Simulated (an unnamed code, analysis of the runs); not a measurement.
# Scatterers in a linear Ir chain, part 6 of 6

Which defect blocks the current most, and in which spin?

unnamed code; DFT PBEsol, plane waves, PAW; relaxation of a chain's period (the session's first sound run).

So far, conductance of the junction (G₀): step 5 (transmission, 14 atoms, defect CN placed at the side, top site) 2.22; step 8 (transmission, 14 atoms, defect CO set into the chain) 0.596.

## Step 11: Transmission between the leads, 12 atoms, defect one Ir replaced by K

This step: DFT PBEsol, plane waves, PAW; transmission of a junction in a chain (unnamed code).

The transmission is computed for this geometry in the same way.

Contents of input.yaml:

```yaml
crystal:
  lattice:
    - [7.5, 0.0, 0.0]
    - [0.0, 7.5, 0.0]
    - [0.0, 0.0, 28.2264947003]
  atoms:
    - { symbol: Ir, position: [0.5, 0.5, 0.0], spin: 0.44 }
    - { symbol: Ir, position: [0.5, 0.5, 0.080038557], spin: 0.44 }
    - { symbol: Ir, position: [0.5, 0.5, 0.160077113], spin: 0.44 }
    - { symbol: Ir, position: [0.5, 0.5, 0.24011567], spin: 0.44 }
    - { symbol: Ir, position: [0.5, 0.5, 0.3176908667], spin: 0.31 }
    - { symbol: Ir, position: [0.5, 0.5, 0.3955712271], spin: 0.43 }
    - { symbol: K, position: [0.5, 0.5, 0.5] }
    - { symbol: Ir, position: [0.5, 0.5, 0.6044287729], spin: 0.43 }
    - { symbol: Ir, position: [0.5, 0.5, 0.6823091333], spin: 0.31 }
    - { symbol: Ir, position: [0.5, 0.5, 0.75988433], spin: 0.44 }
    - { symbol: Ir, position: [0.5, 0.5, 0.839922887], spin: 0.44 }
    - { symbol: Ir, position: [0.5, 0.5, 0.919961443], spin: 0.44 }
magnetization:
  spin_polarized: true
kpoints:
  mp_grid: { grid: [1, 1, 5] }
scf:
  occupations: { method: fermi_dirac, width: 0.05 }
hamiltonian:
  xc: pbesol
output:
  transmission:
    e_range: [-2, 2]
    de: 0.035
    kmesh: [1, 1]
    reduced_basis: true
    leads: [[11, 0]]
  dos: { projected: true, e_range: [-4, 3] }
  write_potential: true
  write_density: true
  volumetric_format: npy
```

Run with:

```
$ dft run input.yaml --threads 4 --pin off --max-ram 8192MiB --backend cpu --events-out ev --progress --plain --runs-dir out
```

Numbers of over 12 decimals in the logs are rounded to 6 here.

What it wrote:

```text
[...]
Crystal: 12 atoms, lattice volume = 1587.740 Å³
Basis set: ecut = 420 eV, 31079 PW (Γ)
Bands: 121, of which v1, the nominal top of the filled ones, is band 98 counted from 1 (97 counted from 0)
Symmetry: 16 space group operations
[...]
k-points: 3 of 5
[...]
Starting moments: Σ|m| = 4.56 μB on 11 of 12 sites
[...]
SCF iter   1: F=—  HF=-131250.282798 eV  |F-HF|=—  |Δ(HF+E_count)|=         —  Δρ=1.31e-2 (↑1.31e-2 ↓7.39e-3)  dr2=9.17e0  dr2_m=6.11e-1  M=6.482 μB ∫|m|=6.514 μB  β_m=0.30  ethr=3.10e-3  ⟨swp⟩=7.0  Hψ=2900  notcnv=0  defer=2
[...]
spin=Collinear: Resta preconditioning applied to the charge; magnetization (m = ρ↑ − ρ↓) channel mixes plain (no charge-response kernel on spin).
SCF iter   2: F=—  HF=-131252.983903 eV  |F-HF|=—  |Δ(HF+E_count)|=    2.70e0  Δρ=9.64e-3 (↑9.64e-3 ↓8.03e-3)  dr2=1.75e1  dr2_m=3.23e-1  M=6.091 μB ∫|m|=6.163 μB  β_m=0.31  ethr=3.10e-3  ⟨swp⟩=3.0  Hψ=931  notcnv=0  defer=24
[...]
SCF iter  15: F=-131256.601431 eV  HF=-131256.601431 eV  |F-HF|=4.87e-8  |Δ(HF+E_count)|=   1.05e-8  Δρ=1.29e-6 (↑2.79e-7 ↓1.29e-6)  dr2=5.88e-8  dr2_m=6.16e-9  M=6.030 μB ∫|m|=6.207 μB  ethr=3.93e-11  ⟨swp⟩=12.5  Hψ=2536  notcnv=0
SCF 1 converged in 15 iterations: F = -131256.601431 eV  dr2 = 5.88e-8
[...]
transmission: 70 of 420 steps passed
transmission: 105 of 420 steps passed
[...]
transmission: 420 of 420 steps passed
[...]
SCF converged after 15 iterations
Magnetization: 6.0304 μB (101.0152 up, 94.9848 down)
Absolute magnetization: 6.1996 μB (∫|ρ↑−ρ↓|, with the PAW one-centre terms)
[...]
Per-site moments (μB) at R_I (Å): [(0.261424, 0.931923), (0.436499, 0.931923), (0.523972, 0.931923), (0.290219, 0.903241), (0.310974, 0.903241), (0.426804, 0.906794), (-0.000183134, 1.215909), (0.426804, 0.906794), (0.310974, 0.903241), (0.290219, 0.903241), (0.523972, 0.931923), (0.436499, 0.931923)]
Free energy (F): -131256.601431 eV
[...]
Internal energy: -131256.421059 eV  (E = F + TS)
E sigma→0 (E₀):  -131256.511245 eV
Entropy (-TS):   -0.180372 eV (-15.031 meV/atom)
Fermi energy:    -2.150239 eV
[...]
--- Band table (eV; the first three rows and the last of 6) ---
  k-point 0 ↑: bands = [... 94 lower, -2.6015, -2.5976, -2.5076, -2.4896, -2.4870, -2.4100, -2.4094, -1.9891, ... 19 higher]
  k-point 1 ↑: bands = [... 94 lower, -2.5970, -2.5235, -2.5082, -2.4900, -2.4875, -2.4099, -2.4092, -1.9837, ... 19 higher]
  k-point 2 ↑: bands = [... 94 lower, -2.5959, -2.5198, -2.4907, -2.4883, -2.4097, -2.4090, -2.3600, -1.9720, ... 19 higher]
  k-point 2 ↓: bands = [... 94 lower, -2.1478, -2.1398, -2.0914, -2.0069, -2.0028, -1.9129, -1.9109, -1.6504, ... 19 higher]
--- Transmission ---
  basis      : 497 plane waves across, 35 finite elements along
  points     : 1, standing for a mesh of 1 x 1
[...]
filled         : 43.5 meV over the level at which it is neutral
    channels       : 4.000000e0 up, 6.000000e0 down
[...]
junction   : crystal 0 to crystal 0, 0.43 to 26.40 Å
    transmission   : 2.260495e-1 up, 2.458449e-1 down
[...]
conductance    : 3.2499e13 S/m² at 300 K (3.2541e13 on every other energy)
[...]
resistance     : 2.9279e-2 Ω µm² beyond half of each lead's own
```

Elapsed: 1.9 min, on 4 threads of Arm Neoverse V1, shared host; peak memory 3.6 GiB; 7.2 min of CPU time.

This step gave:

- energy at zero smearing: -131256.5112 eV
- total moment: 6.030 μB
- absolute moment: 6.200 μB
- transmission at the energy nearest the Fermi level, spin up: 0.2260
- transmission at the energy nearest the Fermi level, spin down: 0.2458
- step of the lead's Hamiltonian: 77.7 meV
- conductance of the junction: 0.2359 G₀

The transmission by energy, zero at the Fermi level:

```
energy (eV)  spin up  spin down
      -2.00   0.0712     0.0369
      -1.90   0.0657     0.0413
      -1.79   0.0652     0.0480
      -1.69   0.0691     0.0573
      -1.58   0.0767     0.0699
      -1.48   0.0878     0.0854
      -1.37    0.101      0.101
      -1.23    0.118      0.116
      -1.12    0.129      0.123
      -1.02    0.137      0.129
      -0.92    0.145      0.137
      -0.81    0.153      0.147
      -0.70    0.163      0.158
      -0.60    0.173      0.170
      -0.49    0.184      0.182
      -0.39    0.195      0.194
      -0.28    0.203      0.206
      -0.18    0.212      0.219
      -0.07    0.220      0.234
      -0.01    0.226      0.246
       0.07    0.232      0.252
       0.17    0.241      0.266
       0.28    0.251      0.280
       0.38    0.260      0.291
       0.48    0.266      0.297
       0.59    0.269      0.302
       0.69    0.278      0.311
       0.80    0.298      0.324
       0.91    0.324      0.342
       1.01    0.348      0.364
       1.11    0.371      0.207
       1.22    0.394      0.375
       1.36    0.427      0.430
       1.47    0.454      0.465
       1.57    0.482      0.500
       1.68    0.511      0.536
       1.78    0.541      0.573
       1.89    0.573      0.610
       1.99    0.608      0.648
```

Open channels of the lead against energy, zero at the Fermi level:

```
energy (eV)  spin up  spin down
     -2.000        4          4
     -1.895        4          4
     -1.790        4          4
     -1.685        6          4
     -1.615        6          4
     -1.510        6          4
     -1.405        6          6
     -1.300        6          6
     -1.195        6          6
     -1.090        6          6
     -0.985        6          6
     -0.915        6          6
     -0.810        6          6
     -0.705        6          6
     -0.600        6          6
     -0.495        6          6
     -0.390        6          6
     -0.285        6          6
     -0.215        6          6
     -0.110        4          6
     -0.005        4          6
      0.100        4          6
      0.205        4          4
      0.310        4          4
      0.415        4          4
      0.485        4          4
      0.590        4          4
      0.695        4          4
      0.800        4          4
      0.905        3          4
      1.010        3          4
      1.115        3          3
      1.185        3          3
      1.290        3          3
      1.395        3          3
      1.500        3          3
      1.605        3          3
      1.710        3          3
      1.815        3          3
      1.885        3          3
```

Projected DOS an atom over height of the atomic layer and energy from the Fermi level. Layers: Ir Ir Ir Ir Ir Ir K Ir Ir Ir Ir Ir (hydrogen named only where alone); broadened by a Gaussian of 0.15 eV, since few k-points sample the long cell.

Values in states/eV, 22 rows by 12 columns, each cell a mean:
```
0.15 0.48 0.90 0.97 0.96 0.64 0.04 0.64 0.96 0.97 0.90 0.48
0.39 0.88 1.32 1.26 1.30 0.84 0.16 0.84 1.30 1.26 1.32 0.88
0.49 0.78 0.92 0.83 0.94 0.54 0.28 0.54 0.94 0.83 0.92 0.78
1.39 1.11 0.69 1.04 1.44 1.00 0.22 1.00 1.44 1.04 0.69 1.11
2.33 1.78 1.08 1.47 2.06 1.78 0.09 1.78 2.06 1.47 1.08 1.78
2.14 2.12 1.96 1.51 2.11 2.78 0.07 2.78 2.11 1.51 1.96 2.12
2.13 2.12 2.63 1.44 2.02 3.72 0.19 3.72 2.02 1.44 2.63 2.12
3.14 3.11 3.61 2.43 2.52 4.76 0.23 4.76 2.52 2.43 3.61 3.11
2.08 2.98 2.78 2.61 1.46 4.37 0.13 4.37 1.46 2.61 2.78 2.98
2.45 2.47 2.69 3.02 0.97 3.61 0.15 3.61 0.97 3.02 2.69 2.47
3.90 2.78 3.01 2.76 1.24 3.21 0.15 3.21 1.24 2.76 3.01 2.78
4.36 2.34 3.49 2.84 2.89 2.80 0.11 2.80 2.89 2.84 3.49 2.34
2.19 2.43 2.51 2.19 3.54 1.57 0.07 1.57 3.54 2.19 2.51 2.43
1.81 2.85 1.73 2.80 3.31 1.82 0.06 1.82 3.31 2.80 1.73 2.85
0.95 2.96 0.95 3.34 2.10 2.55 0.10 2.55 2.10 3.34 0.95 2.96
0.42 1.33 0.61 1.81 1.10 1.35 0.10 1.35 1.10 1.81 0.61 1.33
0.84 0.21 0.77 0.68 0.50 0.69 0.03 0.69 0.50 0.68 0.77 0.21
1.48 0.09 1.21 0.69 0.50 0.94 0.00 0.94 0.50 0.69 1.21 0.09
0.51 0.19 0.59 0.24 0.26 0.39 0.00 0.39 0.26 0.24 0.59 0.19
0.30 0.99 1.31 0.16 0.69 0.64 0.01 0.64 0.69 0.16 1.31 0.99
0.72 1.19 1.83 0.35 0.94 1.07 0.03 1.07 0.94 0.35 1.83 1.19
0.36 0.34 0.63 0.17 0.31 0.43 0.01 0.43 0.31 0.17 0.63 0.34
```
Columns: height of the atomic layer (Å) from 0 to 26.0 (not evenly spaced); rows upwards: energy from the Fermi level (eV) from -3.98 to 1.47.

The conductance is 0.236 G₀, with 4 spin-up and 6 spin-down channels open in the lead. The lead's Hamiltonian steps by 77.7 meV, which the program calls too much for a lead. The largest term of the program's error estimate is 6 %.

## Step 12: Landauer integrals, 12 atoms

This step: Landauer integrals over the computed T(E), interpolated linearly between its energies (analysis of the runs above).

Numbers from this step:

```
conductance at 300 K, interpolated from T(E) : 0.2359 G₀
thermopower at 300 K                         : -3.291 μV/K
Lorenz number over L0                        : 0.9965
spin polarisation of the transmission        : -4.192 %
```

T(E) held rigid; rough near sharp steps of T(E). The conductance at 300 K by shift of the leads' level:

```
shift of the leads' level (eV)  conductance at 300 K (G₀)
                         -1.65                     0.0665
                         -1.55                     0.0771
                         -1.40                     0.0969
                         -1.30                      0.109
                         -1.20                      0.120
                         -1.10                      0.128
                         -0.95                      0.138
                         -0.85                      0.146
                         -0.75                      0.156
                         -0.65                      0.166
                         -0.50                      0.183
                         -0.40                      0.193
                         -0.30                      0.204
                         -0.15                      0.219
                         -0.05                      0.230
                          0.05                      0.241
                          0.15                      0.252
                          0.30                      0.268
                          0.40                      0.276
                          0.50                      0.282
                          0.65                      0.291
                          0.75                      0.303
                          0.85                      0.321
                          0.95                      0.342
                          1.10                      0.344
                          1.20                      0.373
                          1.30                      0.410
                          1.40                      0.440
                          1.55                      0.485
                          1.65                      0.516
```

T(E) held rigid; rough near sharp steps of T(E). The thermopower at 300 K by shift of the leads' level:

```
shift of the leads' level (eV)  thermopower at 300 K (μV/K)
                         -1.65                        -9.94
                         -1.55                        -11.3
                         -1.45                        -10.9
                         -1.40                        -10.1
                         -1.30                        -7.66
                         -1.20                        -5.44
                         -1.10                        -4.19
                         -1.05                        -3.95
                         -0.95                        -4.00
                         -0.85                        -4.40
                         -0.75                        -4.72
                         -0.65                        -4.71
                         -0.60                        -4.63
                         -0.50                        -4.38
                         -0.40                        -4.09
                         -0.30                        -3.43
                         -0.20                        -3.53
                         -0.15                        -3.66
                         -0.05                        -3.70
                          0.05                        -3.08
                          0.15                        -3.25
                          0.20                        -3.17
                          0.30                        -2.64
                          0.40                        -1.83
                          0.50                        -1.25
                          0.60                        -1.69
                          0.65                        -2.36
                          0.75                        -3.72
                          0.85                        -4.58
                          0.95                        -4.40
                          1.05                         1.33
                          1.10                         2.86
                          1.20                        -8.58
                          1.30                        -5.71
                          1.40                        -4.92
                          1.45                        -4.76
                          1.55                        -4.56
                          1.65                        -4.44
```

The two levels move by half the bias each and T(E) is held rigid. The current from the zero-bias T(E) by bias:

```
bias (V)  current from the zero-bias T(E) (μA)
   0.000                                     0
   0.100                                  1.83
   0.200                                  3.65
   0.300                                  5.47
   0.400                                  7.30
   0.500                                  9.12
   0.600                                  10.9
   0.700                                  12.8
   0.800                                  14.6
   0.900                                  16.4
   1.000                                  18.2
   1.100                                  20.0
   1.200                                  21.8
   1.300                                  23.6
   1.400                                  25.3
   1.500                                  27.1
   1.600                                  28.9
   1.700                                  30.7
   1.800                                  32.5
   1.900                                  34.4
   2.000                                  36.2
```

The thermopower is -3.29 μV/K. The Lorenz ratio is 1.00, where the Wiedemann-Franz law gives 1. Moving the level by up to 0.1 eV either way gives -3.8 to -3.1 μV/K.

## Step 13: Summary of results

| Quantity | Value |
| --- | --- |
| conductance of the perfect wire | 5.00 G₀ |
| conductance, CN placed at the side, top site | 2.22 G₀ |
| thermopower, CN placed at the side, top site | -1.52 μV/K |
| conductance, CO set into the chain | 0.596 G₀ |
| thermopower, CO set into the chain | -0.213 μV/K |
| conductance, one Ir replaced by K | 0.236 G₀ |
| thermopower, one Ir replaced by K | -3.29 μV/K |

In words: The lowest conductance comes with one Ir replaced by K (0.236 G₀) and the highest with CN placed at the side, top site (2.22 G₀). With CN placed at the side, top site, 44 % of the conductance of that run's own lead (5.00 G₀) is left. With CO set into the chain, 12 % of the conductance of that run's own lead (5.00 G₀) is left, so it blocks most of the current. With one Ir replaced by K, 5 % of the conductance of that run's own lead (5.00 G₀) is left, so it blocks most of the current. Transport is coherent and elastic here: the atoms are frozen, so scattering by vibrations plays no part. With CN placed at the side, top site several atoms of the wire itself moved far in the relaxation, so the changed stretch between the held leads may scatter as well as the defect. Adsorbates are named by the site where they were placed; the distances after each relaxation show where they ended. The free region is short: held atoms still bear up to 1.7 eV/Å after a relaxation. Spin-orbit coupling is left out, which matters for the bands of heavy atoms. No search over magnetic orders was made; another may lie lower. In 3 runs the program finds the step of the lead's Hamiltonian too large, so longer leads may change the transmission. For the perfect chain only parallel moments were started; its antiparallel and spiral orders were not tested. The program marked the mesh across the current as unconverged: one point across may be too few, as where atoms come near their images or a face has no vacuum. The lead's cell of one atom keeps the chain straight and evenly spaced; a zigzag or dimerised form may lie lower.

[Logs are printed without paths, hosts, clocks, repeated set-up lines and the standing remarks that a program may print on its own settings, such as how far it seeks lower states.]

[Hosts, paths, dates, database ids (printed as entryN), source tags and the programs' standing remarks are cut or masked in the printed files.]
